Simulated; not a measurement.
# AgSb2 (built on the sites of a database entry of Sb2Au): phonon inputs changed, part 2 of 2

Aim: a phonon run on AgSb2 (built on the sites of a database entry of Sb2Au) at the usual settings, then tests of other inputs against it.

DFT LDA, scalar-relativistic, plane waves, PAW.

So far, highest frequency on the path or at a solved wavevector (cm⁻¹): step 3 (the dispersion) 125.

The structure was built from a prototype and need not be the compound's stable phase.

## (5) Test: a typed displacement of 0.0005 Å

The change under test: a typed displacement of 0.0005 Å. A short step drowns in force noise and a long one picks up anharmonic terms. Against the base run the input also has finite displacements, to which this key belongs, in place of linear response, in a 2×2×2 supercell.

input.yaml reads:

```yaml
crystal:
  lattice:
    - [0.0, 3.354011377, 3.354011377]
    - [3.354011377, 0.0, 3.354011377]
    - [3.354011377, 3.354011377, 0.0]
  atoms:
    - { symbol: Sb, position: [0.25, 0.25, 0.25] }
    - { symbol: Sb, position: [0.75, 0.75, 0.75] }
    - { symbol: Ag, position: [0.0, 0.0, 0.0] }
kpoints:
  mp_grid: { grid: [10, 10, 10] }
hamiltonian:
  xc: lda
scf:
  occupations: { method: methfessel_paxton, width: 0.15 }
output:
  eigenvalues: true
phonons:
  method: fd
  supercell: [2, 2, 2]
  temperatures: { t_max: 1000, t_step: 50 }
  qpath:
    path:
      - [[0.0, 0.0, 0.0], [0.5, 0.0, 0.5], [0.625, 0.25, 0.625]]
      - [[0.375, 0.375, 0.75], [0.0, 0.0, 0.0], [0.5, 0.5, 0.5], [0.5, 0.25, 0.75], [0.5, 0.0, 0.5]]
    npoints: 10
  amplitude: 0.0005
```

On the command line:

```sh
$ dft run input.yaml --threads 4 --pin off --max-ram 7168MiB --backend cpu --events-out ev --progress --plain --runs-dir out
```

Numbers of over 12 decimals in the logs are rounded to 6 here.

What it wrote:

```text
Engine: dft, aarch64-unknown-linux-gnu
Pseudopotentials: kind: paw
Pseudopotential: Sb, paw, valence charge 15, recommended cutoff 420 eV (normal), Sb.paw
Pseudopotential: Ag, paw, valence charge 19, recommended cutoff 420 eV (normal), Ag.paw
Functional definition: SPW92
  exchange = slater_x
  correlation = pw_c
Crystal: 24 atoms, lattice volume = 603.689 Å³
Basis set: ecut = 420 eV, 11791 PW (Γ)
Bands: 231, of which v1, the nominal top of the filled ones, is band 196 counted from 1 (195 counted from 0)
Symmetry: 384 space group operations
k-points: 10 of 125
Non-local potential: Sb, projectors of the file, l = 0: 2, l = 1: 2, l = 2: 2, l = 3: 2
Non-local potential: Ag, projectors of the file, l = 0: 3, l = 1: 2, l = 2: 2, l = 3: 1
PAW form: soft (Blöchl's): semilocal exchange-correlation on the pseudo side does not see the compensation charge
PAW frozen core: Sb, regenerated for the run's functional, and the local potential with it (the file was generated under x = pbe(κ = 0.804, μ = 0.219515), c = pbe(β = 0.066725))
PAW frozen core: Ag, regenerated for the run's functional, and the local potential with it (the file was generated under x = pbe(κ = 0.804, μ = 0.219515), c = pbe(β = 0.066725))
PAW one-centre angular grid: Sb, 590 points (default); XC on 64 Gauss nodes
PAW one-centre angular grid: Ag, 590 points (default); XC on 64 Gauss nodes
Initial density: handed on by an earlier stage of this run
Initial wavefunctions: those handed on with the density
Functional: x = slater, c = lda
SCF iter   1: F=—  HF=-161034.843896 eV  |F-HF|=—  |Δ(HF+E_count)|=         —  Δρ=8.16e-9  dr2=3.97e-13  ethr=1.00e-12  ⟨swp⟩=3.0  Hψ=5850  notcnv=0  defer=2
preconditioner: auto → LDOS  [metal: Δε(μ)=0.014 eV  Ē_g=8.087 eV  σ=0.150 eV  W_gap=0.08  n_scr=168 (ndim 8)  ℏωp=19.6 eV  f_vac=0.044  D(μ)=16.09/eV (n_scr^D=112)  β→1.0]
SCF iter   2: F=-161034.843896 eV  HF=-161034.843896 eV  |F-HF|=2.91e-11  |Δ(HF+E_count)|=  2.91e-11  S|Δr|=    0.00e0  Δρ=2.20e-9  dr2=3.18e-14  ethr=1.00e-12  ⟨swp⟩=5.1  Hψ=5866  notcnv=0
SCF 1 converged in 2 iterations: F = -161034.843896 eV  dr2 = 3.18e-14
[...]
phonons: the bands overlap, so this run is a metal and interpolates without the dipole-dipole term. If the crystal is really an insulator or semiconductor, its LO-TO splitting is missing
Symmetry: 8 space group operations
k-points: 18 of 125 (time reversal used)
[...]
SCF 2 converged in 7 iterations: F = -161034.843896 eV  dr2 = 1.18e-13
Symmetry: 6 space group operations
k-points: 19 of 125 (time reversal used)
```

The job ended after 2 min (4 threads of Arm Neoverse V1, shared host; peak memory 4 GiB).

The run was cut off at the time limit after its SCF cycle had converged; no result of it is taken.

The program's message: “Warning: RAYON”

## (6) Test: symmetry off

The change under test: symmetry off. The result should not change, only the cost. Against the base run the input also has no q mesh.

input.yaml, the sections that differ from step 5:

```yaml
crystal:
  lattice:
    - [0.0, 3.354011377, 3.354011377]
    - [3.354011377, 0.0, 3.354011377]
    - [3.354011377, 3.354011377, 0.0]
  atoms:
    - { symbol: Sb, position: [0.25, 0.25, 0.25] }
    - { symbol: Sb, position: [0.75, 0.75, 0.75] }
    - { symbol: Ag, position: [0.0, 0.0, 0.0] }
  symmetry: { detect: false }
phonons:
  method: dfpt
# kpoints, hamiltonian, scf, output: as in step 5
```

What it wrote:

```text
Engine: dft, aarch64-unknown-linux-gnu
Pseudopotentials: kind: paw
Pseudopotential: Sb, paw, valence charge 15, recommended cutoff 420 eV (normal), Sb.paw
Pseudopotential: Ag, paw, valence charge 19, recommended cutoff 420 eV (normal), Ag.paw
Functional definition: SPW92
  exchange = slater_x
  correlation = pw_c
Crystal: 3 atoms, lattice volume = 75.461 Å³
Basis set: ecut = 420 eV, 1459 PW (Γ), exchange–correlation on 64×64×64 points (8 copies of the dense FFT grid, shifted against one another)
Bands: 30, of which v1, the nominal top of the filled ones, is band 25 counted from 1 (24 counted from 0)
Symmetry: 1 space group operations
k-points: 504 of 1000 (time reversal used)
Non-local potential: Sb, projectors of the file, l = 0: 2, l = 1: 2, l = 2: 2, l = 3: 2
Non-local potential: Ag, projectors of the file, l = 0: 3, l = 1: 2, l = 2: 2, l = 3: 1
PAW form: soft (Blöchl's): semilocal exchange-correlation on the pseudo side does not see the compensation charge
PAW frozen core: Sb, regenerated for the run's functional, and the local potential with it (the file was generated under x = pbe(κ = 0.804, μ = 0.219515), c = pbe(β = 0.066725))
PAW frozen core: Ag, regenerated for the run's functional, and the local potential with it (the file was generated under x = pbe(κ = 0.804, μ = 0.219515), c = pbe(β = 0.066725))
PAW one-centre angular grid: Sb, 590 points (default); XC on 64 Gauss nodes
PAW one-centre angular grid: Ag, 590 points (default); XC on 64 Gauss nodes
Initial density: superposition of atomic densities (neutral atoms: chi_scale 0, normalization atom), corrected by the library's trained network
Initial wavefunctions: pseudopotential atomic-orbital guess
Functional: x = slater, c = lda
SCF iter   1: F=—  HF=-20129.371694 eV  |F-HF|=—  |Δ(HF+E_count)|=         —  Δρ=1.00e-2  dr2=6.02e-2  ethr=1.77e-3  ⟨swp⟩=6.3  Hψ=62845  notcnv=0
preconditioner: auto → LDOS  [metal: Δε(μ)=0.041 eV  Ē_g=8.861 eV  σ=0.150 eV  W_gap=0.22  n_scr=14 (ndim 8)  ℏωp=19.6 eV  f_vac=0.040  D(μ)=2.10/eV (n_scr^D=14)  β→1.0]
SCF iter   2: F=—  HF=-20129.360800 eV  |F-HF|=—  |Δ(HF+E_count)|=   1.09e-2  S|Δr|=    0.00e0  Δρ=4.74e-3  dr2=1.16e-2  ethr=1.23e-4  ⟨swp⟩=2.0  Hψ=31000  notcnv=0
SCF iter   3: F=—  HF=-20129.355788 eV  |F-HF|=—  |Δ(HF+E_count)|=   5.01e-3  S|Δr|=    0.00e0  Δρ=1.35e-3  dr2=1.22e-3  ethr=2.36e-5  ⟨swp⟩=2.0  Hψ=27017  notcnv=0
SCF iter   4: F=—  HF=-20129.355500 eV  |F-HF|=—  |Δ(HF+E_count)|=   2.88e-4  S|Δr|=    0.00e0  Δρ=2.25e-4  dr2=4.39e-5  ethr=2.50e-6  ⟨swp⟩=2.1  Hψ=19276  notcnv=0
SCF iter   5: F=—  HF=-20129.355489 eV  |F-HF|=—  |Δ(HF+E_count)|=   1.04e-5  S|Δr|=    0.00e0  Δρ=4.34e-5  dr2=1.53e-6  ethr=8.97e-8  ⟨swp⟩=2.6  Hψ=23120  notcnv=0
SCF iter   6: F=—  HF=-20129.355488 eV  |F-HF|=—  |Δ(HF+E_count)|=   1.27e-6  S|Δr|=    0.00e0  Δρ=4.82e-6  dr2=1.17e-8  ethr=3.12e-9  ⟨swp⟩=2.0  Hψ=25013  notcnv=0
SCF iter   7: F=—  HF=-20129.355488 eV  |F-HF|=—  |Δ(HF+E_count)|=   5.19e-9  S|Δr|=    0.00e0  Δρ=5.71e-7  dr2=2.80e-10  ethr=2.38e-11  ⟨swp⟩=2.0  Hψ=26009  notcnv=0
SCF iter   8: F=-20129.355488 eV  HF=-20129.355488 eV  |F-HF|=7.28e-12  |Δ(HF+E_count)|=  1.24e-10  S|Δr|=    0.00e0  Δρ=9.46e-8  dr2=6.86e-12  ethr=1.00e-12  ⟨swp⟩=7.9  Hψ=88690  notcnv=0
SCF 1 converged in 8 iterations: F = -20129.355488 eV  dr2 = 6.86e-12
[...]
DFPT response loops at Γ: preconditioner auto → Kerker (q_TF=auto, 2.539 Å⁻¹) (partly filled bands, converged f_vac=0.044); β = 1.00, the filter's whole step (`scf.mixing.beta` (0.50) is not read by the response loops under this deck's `scf.mixing.preconditioner`; to damp them name `kerker` or `kerker_dos`, under which they read `scf.mixing.beta`, and type it under 1.00, their step now; both keys bind the ground state too); Broyden in place of MSR1
```

The job ended after 91 s (4 threads; peak memory 3.4 GiB).

The run was cut off at the time limit after its SCF cycle had converged; no result of it is taken.

The program's message: “Warning: RAYON”

## (7) Summary of results

```json
{
 "highest optical mode at the zone centre (no LO-TO term), base": "109 cm⁻¹",
 "lowest optical zone-centre mode, base": "82.1 cm⁻¹"
}
```

**Reading.** With SCF threshold 1e-05 eV the run was stopped at its time limit after 68 s, which says nothing on the setting. With a typed displacement of 0.0005 Å the run was stopped at its time limit after 121 s, which says nothing on the setting. With symmetry off the run was stopped at its time limit after 91 s, which says nothing on the setting. With no gap, or one that is small against the smearing, the frequencies hang on the k mesh and the smearing, most of all near Kohn anomalies. The phonon runs are without spin polarisation, although the cell has an odd electron count. Spin-orbit coupling is left out, which can matter for the heavy elements here. A phonon run warned that its eigensolver left some bands unconverged in a pass. The starting cell was built on a prototype and not taken from a measurement, so the phase need not exist. These are harmonic frequencies at zero temperature: anharmonic shifts, linewidths and thermal expansion are left out.

[Logs are printed without paths, hosts, clocks, repeated set-up lines and the standing remarks that a program may print on its own settings, such as how far it seeks lower states.]

[Hosts, paths, dates, database ids (printed as entryN), source tags and the programs' standing remarks are cut or masked in the printed files.]
